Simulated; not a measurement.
# Hybrid functionals on fluorite-type CdF2, an end member of the CaF2–CdF2 series (96 atoms), part 2 of 2

What does exact exchange change in fluorite-type CdF2, an end member of the CaF2–CdF2 series (96 atoms)?

Kohn-Sham DFT, PBE, PAW (set soft_2), plane waves.

The cell: 32 Cd and 64 F. Sampling is at Γ alone, for a cell whose shortest periodic width is 11 Å.

So far. Step 3 (Functional HSE06): Forces differ from the reference by 54 meV/Å r.m.s., 5.9 % of their size; the pressure by -3.6 GPa and the gap by +2.0 eV. It took 12 min and 19 cycles; the reference's time can't be set against it, since the two runs asked for unlike analyses.

### Step 4. Functional r2SCAN (500 eV)

The meta-GGA r2SCAN uses the kinetic energy density as well as the density and its gradient. Besides, the cutoff goes from 420 to 500 eV.

This step: Kohn-Sham DFT, r2SCAN, PAW (set soft_2), plane waves.

File input.yaml:

```yaml
crystal:
  lattice:
    - [10.78, 0.0, 0.0]
    - [0.0, 10.78, 0.0]
    - [0.0, 0.0, 10.78]
  atoms:
    [... the 96 atom lines of step 2 ...]
kpoints:
  mp_grid: { grid: [1, 1, 1] }
hamiltonian:
  xc: r2scan
scf:
  occupations: { method: gaussian, width: 0.05 }
output:
  forces: true
  stress: true
  populations: true
  dos:
    method: { smearing: { sigma: 0.08 } }
    de: 0.1
    projected: { site_lists: { Cd: [Cd], F: [F] } }
  eigenvalues: true
```

Started as:

```
> dft run input.yaml --threads 4 --pin off --max-ram 8192MiB --backend cpu --events-out ev --progress --plain --runs-dir out
```

Numbers of over 12 decimals in the logs are rounded to 6 here.

What it wrote:

```text
[...]
Crystal: 96 atoms, lattice volume = 1252.727 Å³
Basis set: ecut = 500 eV, 31799 PW (Γ), exchange–correlation on 320×320×320 points (64 copies of the dense FFT grid, shifted against one another)
Bands: 653, of which v1, the nominal top of the filled ones, is band 544 counted from 1 (543 counted from 0)
Symmetry: 1 space group operations
[...]
k-points: 1
[...]
SCF iter   1: F=—  HF=-316450.251688 eV  |F-HF|=—  |Δ(HF+E_count)|=         —  Δρ=1.15e-2  dr2=1.33e0  dr2_τ=2.58e0  ethr=1.77e-3  ⟨swp⟩=5.0  Hψ=2143  notcnv=0  defer=49
[...]
SCF iter   8: F=—  HF=-316451.211350 eV  |F-HF|=—  |Δ(HF+E_count)|=   1.39e-6  Δρ=7.67e-6  dr2=4.64e-7  dr2_τ=4.42e-8  ethr=1.57e-10  ⟨swp⟩=2.0  Hψ=967  notcnv=0  defer=102
SCF iter   9: F=-316451.211350 eV  HF=-316451.211350 eV  |F-HF|=7.16e-9  |Δ(HF+E_count)|=   6.61e-8  Δρ=2.23e-6  dr2=4.02e-8  dr2_τ=4.99e-9  ethr=9.19e-12  ⟨swp⟩=10.0  Hψ=3249  notcnv=0
SCF 1 converged in 9 iterations: F = -316451.211350 eV  dr2 = 4.02e-8
[...]
SCF converged after 9 iterations
Free energy (F): -316451.211350 eV
[...]
Internal energy: -316451.211350 eV  (E = F + TS)
E sigma→0 (E₀):  -316451.211350 eV
Fermi energy:    8.153023 eV
[...]
Σ components = -316451.211350   (vs F -316451.211350, Δ=0.00e0)
--- Forces (eV/Å), atoms counted from 1 ---
  atom   1  Cd     0.00673120    -0.03806590     0.34947397
  atom   2  F      0.02428238     0.72854102     0.13486444
  atom   3  F      0.53488984     0.07386701     0.53633502
  atom   4  Cd     1.04403433     0.97515877     0.71408529
[...]
atom  96  F     -0.45197426     0.26537586    -0.00426989
  max |Σ_I F_I| component: 4.69e-4 eV/Å
--- Stress (GPa, compression-positive) ---
        3.718398       0.207110      -0.111163
        0.207110       3.709760      -0.720495
       -0.111163      -0.720495       3.362308
  P = ⅓ Tr σ = 3.5968 GPa (35.968 kbar)
--- Band table (eV) ---
[...]
--- Löwdin populations: 96 sites ---
  site symbol       q [e]
     0     Cd     18.4036
     1      F      7.7367
     2      F      7.7348
[...]
95      F      7.7289
  spilling = 0.003787 (of n_electrons = 1088.000000)
```

The job ended after 78 s (4 threads of Arm Neoverse V1, shared host; peak memory 4 GiB).

Forces differ from the reference by 22 meV/Å r.m.s., 2.4 % of their size; the pressure by -5.3 GPa and the gap by +0.61 eV. It took 78 s and 9 cycles; the reference's time can't be set against it, since the two runs asked for unlike analyses.

### Step 5. Functional LDA

LDA has no gradient correction and tends to overbind.

This step: Kohn-Sham DFT, LDA, PAW (set soft_2), plane waves.

Changes to input.yaml since step 4:

```diff
@@ -10,3 +10,3 @@
 hamiltonian:
-  xc: r2scan
+  xc: lda
 scf:
```

What it wrote:

```text
[...]
Crystal: 96 atoms, lattice volume = 1252.727 Å³
Basis set: ecut = 420 eV, 24405 PW (Γ)
Bands: 653, of which v1, the nominal top of the filled ones, is band 544 counted from 1 (543 counted from 0)
Symmetry: 1 space group operations
[...]
k-points: 1
[...]
SCF iter   1: F=—  HF=-310595.524076 eV  |F-HF|=—  |Δ(HF+E_count)|=         —  Δρ=2.27e-2  dr2=4.58e0  ethr=1.77e-3  ⟨swp⟩=5.0  Hψ=2142  notcnv=0  defer=49
[...]
SCF iter   8: F=—  HF=-310594.133639 eV  |F-HF|=—  |Δ(HF+E_count)|=   3.88e-3  Δρ=2.77e-5  dr2=5.93e-6  ethr=1.26e-9  ⟨swp⟩=2.0  Hψ=967  notcnv=0  defer=102
SCF iter   9: F=-310594.133638 eV  HF=-310594.133638 eV  |F-HF|=6.12e-8  |Δ(HF+E_count)|=   6.60e-7  Δρ=3.19e-6  dr2=8.24e-8  ethr=9.19e-12  ⟨swp⟩=11.0  Hψ=3668  notcnv=0
SCF 1 converged in 9 iterations: F = -310594.133638 eV  dr2 = 8.24e-8
[...]
SCF converged after 9 iterations
Free energy (F): -310594.133638 eV
[...]
Internal energy: -310594.133638 eV  (E = F + TS)
E sigma→0 (E₀):  -310594.133638 eV
Fermi energy:    7.759689 eV
[...]
Σ components = -310594.133638   (vs F -310594.133638, Δ=0.00e0)
--- Forces (eV/Å), atoms counted from 1 ---
  atom   1  Cd     0.05483670    -0.10703320     0.36827313
  atom   2  F      0.00579014     0.65940578     0.14397555
  atom   3  F      0.46555494     0.06979762     0.51631614
  atom   4  Cd     0.88593116     0.82752864     0.49552843
[...]
atom  96  F     -0.37627434     0.21646496     0.06240494
  max |Σ_I F_I| component: 1.91e-4 eV/Å
--- Stress (GPa, compression-positive) ---
       -2.199378       0.140505      -0.054652
        0.140504      -2.191586      -0.583390
       -0.054652      -0.583390      -2.524350
  P = ⅓ Tr σ = -2.3051 GPa (-23.051 kbar)
--- Band table (eV) ---
[...]
--- Löwdin populations: 96 sites ---
  site symbol       q [e]
     0     Cd     18.4688
     1      F      7.6910
     2      F      7.6879
[...]
95      F      7.6832
  spilling = 0.004492 (of n_electrons = 1088.000000)
```

The job ended after 38 s (4 threads; peak memory 2.1 GiB).

Forces differ from the reference by 121 meV/Å r.m.s., 13 % of their size; the pressure by -11 GPa and the gap by -0.26 eV.

### Step 6. Functional PBEsol

PBEsol restores the gradient expansion of exchange for slowly varying densities and usually gives shorter bonds in solids than PBE.

This step: Kohn-Sham DFT, PBEsol, PAW (set soft_2), plane waves.

Changes to input.yaml since step 5:

```diff
@@ -10,3 +10,3 @@
 hamiltonian:
-  xc: lda
+  xc: pbesol
 scf:
```

What it wrote:

```text
[...]
Crystal: 96 atoms, lattice volume = 1252.727 Å³
Basis set: ecut = 420 eV, 24405 PW (Γ), exchange–correlation on 150×150×150 points (8 copies of the dense FFT grid, shifted against one another)
Bands: 653, of which v1, the nominal top of the filled ones, is band 544 counted from 1 (543 counted from 0)
Symmetry: 1 space group operations
[...]
k-points: 1
[...]
SCF iter   1: F=—  HF=-313139.826065 eV  |F-HF|=—  |Δ(HF+E_count)|=         —  Δρ=1.59e-2  dr2=2.01e0  ethr=1.77e-3  ⟨swp⟩=5.0  Hψ=2142  notcnv=0  defer=47
[...]
SCF iter   8: F=—  HF=-313139.240382 eV  |F-HF|=—  |Δ(HF+E_count)|=   9.02e-6  Δρ=1.69e-5  dr2=2.33e-6  ethr=4.61e-10  ⟨swp⟩=2.0  Hψ=967  notcnv=0  defer=102
SCF iter   9: F=-313139.240383 eV  HF=-313139.240383 eV  |F-HF|=1.48e-7  |Δ(HF+E_count)|=   1.07e-6  Δρ=2.71e-6  dr2=7.72e-8  ethr=9.19e-12  ⟨swp⟩=10.0  Hψ=3617  notcnv=0
SCF 1 converged in 9 iterations: F = -313139.240383 eV  dr2 = 7.72e-8
[...]
SCF converged after 9 iterations
Free energy (F): -313139.240383 eV
[...]
Internal energy: -313139.240383 eV  (E = F + TS)
E sigma→0 (E₀):  -313139.240383 eV
Fermi energy:    8.136436 eV
[...]
Σ components = -313139.240383   (vs F -313139.240383, Δ=0.00e0)
--- Forces (eV/Å), atoms counted from 1 ---
  atom   1  Cd     0.00935841    -0.06268110     0.33712252
  atom   2  F      0.02176999     0.69232669     0.13281920
  atom   3  F      0.49462225     0.07639600     0.50707584
  atom   4  Cd     0.95566035     0.90362276     0.63038249
[...]
atom  96  F     -0.42081592     0.24390997     0.01366001
  max |Σ_I F_I| component: 2.37e-5 eV/Å
--- Stress (GPa, compression-positive) ---
        3.287299       0.177047      -0.083091
        0.177047       3.288439      -0.651779
       -0.083091      -0.651779       2.948619
  P = ⅓ Tr σ = 3.1748 GPa (31.748 kbar)
--- Band table (eV) ---
[...]
--- Löwdin populations: 96 sites ---
  site symbol       q [e]
     0     Cd     18.4572
     1      F      7.7001
     2      F      7.6972
[...]
95      F      7.6923
  spilling = 0.004319 (of n_electrons = 1088.000000)
```

Wall time 39 s (4 threads); peak memory 2.2 GiB; 2.5 min of CPU time.

Forces differ from the reference by 66 meV/Å r.m.s., 7.3 % of their size; the pressure by -5.7 GPa and the gap by -0.15 eV.

### Step 7. All settings compared

Differences are against the plane-wave reference (Kohn-Sham DFT, PBE, PAW (set soft_2), plane waves), whose r.m.s. force component is 0.908 eV/Å. Times are for 4 threads of Arm Neoverse V1, shared host. The reference's time includes grids, which some other runs skip.

| run | Δ force, r.m.s. (meV/Å) | share of r.m.s. force (%) | Δ pressure (GPa) | Δ gap (eV) | cycles | time | host memory (GiB) |
| --- | --- | --- | --- | --- | --- | --- | --- |
| reference | - | - | - | - | 9 | 42 s | 2.2 |
| functional HSE06 | 53.6 | 5.90 | -3.64 | 2.01 | 19 | 12 min | 5.6 |
| functional r2SCAN (500 eV) | 21.8 | 2.40 | -5.30 | 0.613 | 9 | 78 s | 4.0 |
| functional LDA | 121 | 13.3 | -11.2 | -0.265 | 9 | 38 s | 2.1 |
| functional PBEsol | 65.9 | 7.26 | -5.72 | -0.147 | 9 | 39 s | 2.2 |

### Step 8. What the reference run shows

The comparisons rest on this run, so its electronic structure is set out here.

Neighbours are counted within 2.67 Å (F-Cd).

Length of the force by element and coordination:

| element | coordination | atoms | mean length of the force (eV/Å) | spread | least | most |
| --- | --- | --- | --- | --- | --- | --- |
| Cd | all | 32 | 1.59 | 0.868 | 0.313 | 5.25 |
| Cd | 7 | 1 | 1.21 | 0 | 1.21 | 1.21 |
| Cd | 8 | 31 | 1.60 | 0.879 | 0.313 | 5.25 |
| F | all | 64 | 1.21 | 0.776 | 0.227 | 4.89 |
| F | 3 | 1 | 1.56 | 0 | 1.56 | 1.56 |
| F | 4 | 63 | 1.20 | 0.781 | 0.227 | 4.89 |

Löwdin charges by element and coordination (they lack the spilled electrons, 0.046 e an atom on average):

| element | coordination | atoms | mean charge (e) | spread | least | most |
| --- | --- | --- | --- | --- | --- | --- |
| Cd | all | 32 | 1.55 | 0.0083 | 1.54 | 1.57 |
| Cd | 7 | 1 | 1.54 | 0 | 1.54 | 1.54 |
| Cd | 8 | 31 | 1.55 | 0.0081 | 1.54 | 1.57 |
| F | all | 64 | -0.708 | 0.0038 | -0.717 | -0.700 |
| F | 3 | 1 | -0.716 | 0 | -0.716 | -0.716 |
| F | 4 | 63 | -0.708 | 0.0038 | -0.717 | -0.700 |

Density of states as counts of states in windows of 1 eV (from the Fermi level), total and the larger projections:

| from (eV) | to (eV) | total | F p | Cd d | Cd s |
| --- | --- | --- | --- | --- | --- |
| -14 | -9 | 0.0 | 0.0 | 0.0 | 0.0 |
| -9 | -8 | 0.7 | 0.2 | 0.5 | 0.0 |
| -8 | -7 | 115.9 | 27.1 | 87.8 | 0.7 |
| -7 | -6 | 187.4 | 19.7 | 165.8 | 0.9 |
| -6 | -5 | 54.5 | 27.3 | 21.8 | 4.7 |
| -5 | -4 | 68.1 | 54.0 | 9.0 | 3.5 |
| -4 | -3 | 123.7 | 105.7 | 14.6 | 1.0 |
| -3 | -2 | 109.6 | 95.5 | 13.4 | 0.2 |
| -2 | -1 | 44.0 | 38.2 | 5.5 | 0.1 |
| -1 | 0 | 0.0 | 0.0 | 0.0 | 0.0 |
| 0 | 1 | 0.5 | 0.0 | 0.0 | 0.4 |
| 1 | 2 | 1.5 | 0.0 | 0.0 | 1.2 |
| 2 | 3 | 2.2 | 0.4 | 0.0 | 1.6 |
| 3 | 4 | 9.8 | 1.6 | 0.0 | 7.2 |
| 4 | 5 | 22.6 | 4.3 | 0.0 | 16.7 |

The curve was stored every 0.10 eV, coarse against its broadening of 0.08 eV, so these counts are rough.

Between -26 and -14 eV lie 128 more states.

The stored curve holds about 832 of the 1088 electrons; the rest, give or take the few that broadening carries across the Fermi level, lie in deeper levels below its range.

The levels nearest the highest filled one (over half full), pooled over k-points and spins:

| level less the highest filled one (eV) | occupation |
| --- | --- |
| -0.471 | 2 |
| -0.465 | 2 |
| -0.356 | 2 |
| -0.291 | 2 |
| -0.234 | 2 |
| 0 | 2 |
| 2.18 | 0 |
| 4.06 | 0 |
| 4.19 | 0 |
| 4.33 | 0 |
| 4.36 | 0 |
| 4.43 | 0 |

Valence density in the ac plane at fractional y = 0.115, with atoms of F within 0.2 Å of it. It is the smooth field of the valence electrons, not physical close to the nuclei.

Ten even steps from '0' (0 e/Å³) to '9' (11 e/Å³), each cell a mean:
```
000000000000000000000000000000
001341000013200000110000011100
002893000049610002672000047400
001341000025300002672000036300
000000000000000000110000000000
000000000000000000000000000000
000000000000000000000000000000
000121000012100001330000012100
001693000169500003971000049510
001352000046300001320000036300
000000000000000000000000000000
000000000000000000000000000000
000000000000000000000000000000
001320000001100000110000022000
004971000016610003851000188200
002540000027720003750000155100
000000000001100000100000000000
000000000000000000000000000000
000000000000000000000000000000
000110000145200000220000012100
002871000179300003871000059510
002661000012100001541000025300
000000000000000000000000000000
000000000000000000000000000000
```
Columns run along a (10.8 Å), rows up along c (10.8 Å). Atoms in or near the plane, at fractional coordinates: F at (0.12, 0.12), F at (0.36, 0.15), F at (0.39, 0.36), F at (0.11, 0.38), F at (0.13, 0.63), F at (0.37, 0.62), F at (0.38, 0.88), F at (0.13, 0.89), F at (0.62, 0.13), F at (0.88, 0.13), F at (0.86, 0.38), F at (0.61, 0.37), F at (0.62, 0.64), F at (0.88, 0.62) and more.

Electrostatic potential energy in the ac plane at fractional y = 0.115, with atoms of F within 0.2 Å of it. With pseudopotentials it is smooth inside the atoms' cores, unlike the true potential.

Values in eV, 13 rows by 16 columns, each cell a mean:
```
 10   4  -1  11  11   7   1   8   9   9   9  11  10   9   8  10
 12 -15 -28   7  11 -15 -30   6  12 -16 -27   9  12 -16 -25   9
 10  10   8   8   7   8   6  11  11   5   0  10  10   7   4  11
 11  11   9   8   7  10  11  11  10   8   8  10  10  12  12  11
 12  -9 -26   7  12 -17 -22  10  11 -22 -22  12  13 -11 -23   9
 10   4  -4  11  12   0  -4  10  11   4   5  13  13   3  -5  10
  6  10  12  12  11  13  12  10   9  12  13  12  12  13  12   8
 10 -14 -13  12  13   6  -9   9  11  -8  -5  13  12 -14  -9  11
 12  -9  -9  12  12  -1 -24   5  11 -16 -12  12  11 -12  -7  12
 10  12  12   9   9  12  12  11  11  12  12  10   9  12  12  10
 11   2  -1  11  10 -13 -11  11  11  -1  -4  10  11   0  -7  10
 12 -17 -23  11  12 -10  -9  11  11 -16 -21  11  12 -11 -21   9
 10  11  11  12  11  12  11   8   8  10  11  10  10  11  12  10
```
Columns run along a (10.8 Å; values clipped at the 3rd and 97th percentile), rows up along c (10.8 Å). Atoms in or near the plane, at fractional coordinates: F at (0.12, 0.12), F at (0.36, 0.15), F at (0.39, 0.36), F at (0.11, 0.38), F at (0.13, 0.63), F at (0.37, 0.62), F at (0.38, 0.88), F at (0.13, 0.89), F at (0.62, 0.13), F at (0.88, 0.13), F at (0.86, 0.38), F at (0.61, 0.37), F at (0.62, 0.64), F at (0.88, 0.62) and more.

Mean Löwdin charges: Cd +1.55, F -0.71 e (they miss 0.41 % of the electrons, so they add up to more than the cell's charge). The largest share in the top eV of filled states is F p (87 % of the projected weight), and in the lowest eV of empty states Cd s (81 % of the projected weight).

### Step 9. Distances and neighbours

These statistics describe the geometry on which the runs were made.

Density 6.38 g/cm³, 13.05 Å³ an atom.

Pair distribution functions g(r), in bins of 0.2 Å:

| r (Å) | total | F-F | F-Cd | Cd-Cd |
| --- | --- | --- | --- | --- |
| 1.90 | 0.03 | 0.00 | 0.07 | 0.00 |
| 2.10 | 0.81 | 0.00 | 1.82 | 0.00 |
| 2.30 | 2.96 | 0.13 | 6.53 | 0.00 |
| 2.50 | 1.92 | 1.42 | 2.90 | 0.00 |
| 2.70 | 1.62 | 3.48 | 0.17 | 0.00 |
| 2.90 | 0.62 | 1.39 | 0.00 | 0.00 |
| 3.10 | 0.01 | 0.03 | 0.00 | 0.00 |
| 3.30 | 0.00 | 0.00 | 0.00 | 0.00 |
| 3.50 | 0.23 | 0.43 | 0.00 | 0.38 |
| 3.70 | 1.78 | 2.67 | 0.00 | 5.36 |
| 3.90 | 2.00 | 2.79 | 0.00 | 6.72 |
| 4.10 | 0.32 | 0.55 | 0.07 | 0.42 |
| 4.30 | 1.26 | 0.05 | 2.79 | 0.00 |
| 4.50 | 2.75 | 0.93 | 5.25 | 0.00 |
| 4.70 | 1.21 | 1.51 | 1.22 | 0.00 |
| 4.90 | 0.17 | 0.36 | 0.03 | 0.00 |
| 5.10 | 0.11 | 0.19 | 0.00 | 0.18 |
| 5.30 | 0.48 | 0.70 | 0.00 | 1.51 |
| 5.50 | 0.46 | 0.59 | 0.08 | 1.43 |
| 5.70 | 0.80 | 0.41 | 1.36 | 0.09 |
| 5.90 | 2.25 | 1.89 | 3.19 | 0.00 |
| 6.10 | 1.44 | 2.49 | 0.77 | 0.00 |
| 6.30 | 0.41 | 0.83 | 0.02 | 0.27 |
| 6.50 | 1.24 | 1.79 | 0.00 | 4.03 |
| 6.70 | 1.40 | 1.88 | 0.27 | 4.00 |
| 6.90 | 1.20 | 0.29 | 2.33 | 0.29 |
| 7.10 | 0.98 | 0.01 | 2.19 | 0.00 |
| 7.30 | 0.18 | 0.08 | 0.30 | 0.07 |

Bonds by pair of elements; cutoffs follow the first minimum of g(r), held within bounds set by covalent radii, and pairs that aren't listed don't count as bonded:

| pair A-B | cutoff (Å) | bonds | mean length (Å) | spread (Å) | shortest (Å) | B about A | A about B |
| --- | --- | --- | --- | --- | --- | --- | --- |
| F-Cd | 2.67 | 255 | 2.34 | 0.127 | 1.91 | 3.98 | 7.97 |

How many atoms have how many bonded neighbours:

| element | mean | 3 | 4 | 7 | 8 |
| --- | --- | --- | --- | --- | --- |
| Cd | 7.97 | 0 | 0 | 1 | 31 |
| F | 3.98 | 1 | 63 | 0 | 0 |

First main peaks of g(r), for some of the pairs, lie near 2.68 Å (F-F), 2.33 Å (F-Cd) and 3.82 Å (Cd-Cd). Counting bonds as in the table, 97 % of Cd atoms have 8 and 98 % of F atoms have 4 bonded neighbours.

Local excerpt of 11 atoms (numbers count through the whole input) about F62, which has 3 bonded neighbours where the commonest count for F is 4; x, y, z are measured from there.

| atom | x | y | z | distance (Å) | bonds | Löwdin charge (e) | Fx | Fy | Fz (eV/Å) |
| --- | --- | --- | --- | --- | --- | --- | --- | --- | --- |
| F62 | 0.00 | 0.00 | 0.00 | 0.00 | 3 | -0.72 | 0.35 | 1.15 | -0.99 |
| Cd64 | -1.17 | 1.47 | 1.04 | 2.14 | 8 | 1.56 | -1.10 | -0.11 | 1.54 |
| Cd67 | 1.41 | -1.14 | 1.19 | 2.17 | 8 | 1.55 | 0.94 | -0.48 | -0.34 |
| Cd61 | -1.29 | -1.13 | -1.44 | 2.24 | 8 | 1.56 | 0.02 | -0.26 | -0.98 |
| F93 | 0.11 | -2.35 | -0.27 | 2.36 | 4 | -0.70 | -0.11 | -1.12 | 1.22 |
| F72 | 0.10 | 0.20 | 2.46 | 2.47 | 4 | -0.71 | -0.14 | 0.06 | 0.74 |
| F18 | -2.64 | 0.12 | -0.14 | 2.64 | 4 | -0.70 | 0.04 | 1.10 | -0.17 |
| Cd70 | 1.43 | 1.69 | -1.65 | 2.76 | 7 | 1.54 | 0.51 | -0.73 | 0.81 |
| F69 | -0.06 | 2.82 | -0.07 | 2.82 | 4 | -0.70 | 1.49 | 0.60 | -0.55 |
| F66 | 2.82 | 0.24 | -0.15 | 2.83 | 4 | -0.71 | -0.20 | -0.09 | 0.05 |
| F60 | -0.04 | 0.21 | -2.90 | 2.91 | 4 | -0.71 | 1.30 | -0.21 | 0.88 |

The column of bonds counts only the pairs F-Cd within 2.67 Å; other neighbours, such as metal atoms beside each other in a compound, aren't counted, and periodic images can show an atom twice.

### Step 10. Results

| Property | Result |
| --- | --- |
| free energy per atom | -3290.6187 eV/atom |
| density | 6.38 g/cm³ |
| pressure | 8.895 GPa |
| r.m.s. force component | 0.9077 eV/Å |
| gap (highest filled to lowest empty level) | 2.181 eV |
| wall time of the 5 DFT runs | 15 min |

**Reading.** In order of size, the gap is 1.92 eV (LDA), 2.03 eV (PBEsol), 2.18 eV (PBE), 2.79 eV (r2SCAN) and 4.19 eV (HSE06). Among the changes of functional, dispersion, potentials or spin set against this reference, functional LDA moves the forces most, by 121 meV/Å r.m.s. (13 %). The gap changes by +2.01 eV with HSE06.

The highest filled and lowest empty levels differ by 2.18 eV at Γ alone; the mesh holds the band edges only if they fold onto it, so the gap at this level can be narrower or closed, while semilocal functionals tend to narrow gaps against experiment. Counting bonds as in the table, 97 % of Cd atoms have 8 and 98 % of F atoms have 4 bonded neighbours.

What to keep in mind: The geometry was built by rule, was displaced at random and isn't relaxed at this level: its force components are 0.91 eV/Å r.m.s. The pressure of 8.9 GPa belongs to a cell and atoms that aren't relaxed at this level.

[Logs are printed without paths, hosts, clocks, repeated set-up lines and the standing remarks that a program may print on its own settings, such as how far it seeks lower states.]

[Hosts, paths, dates, database ids (printed as entryN), source tags and the programs' standing remarks are cut or masked in the printed files.]
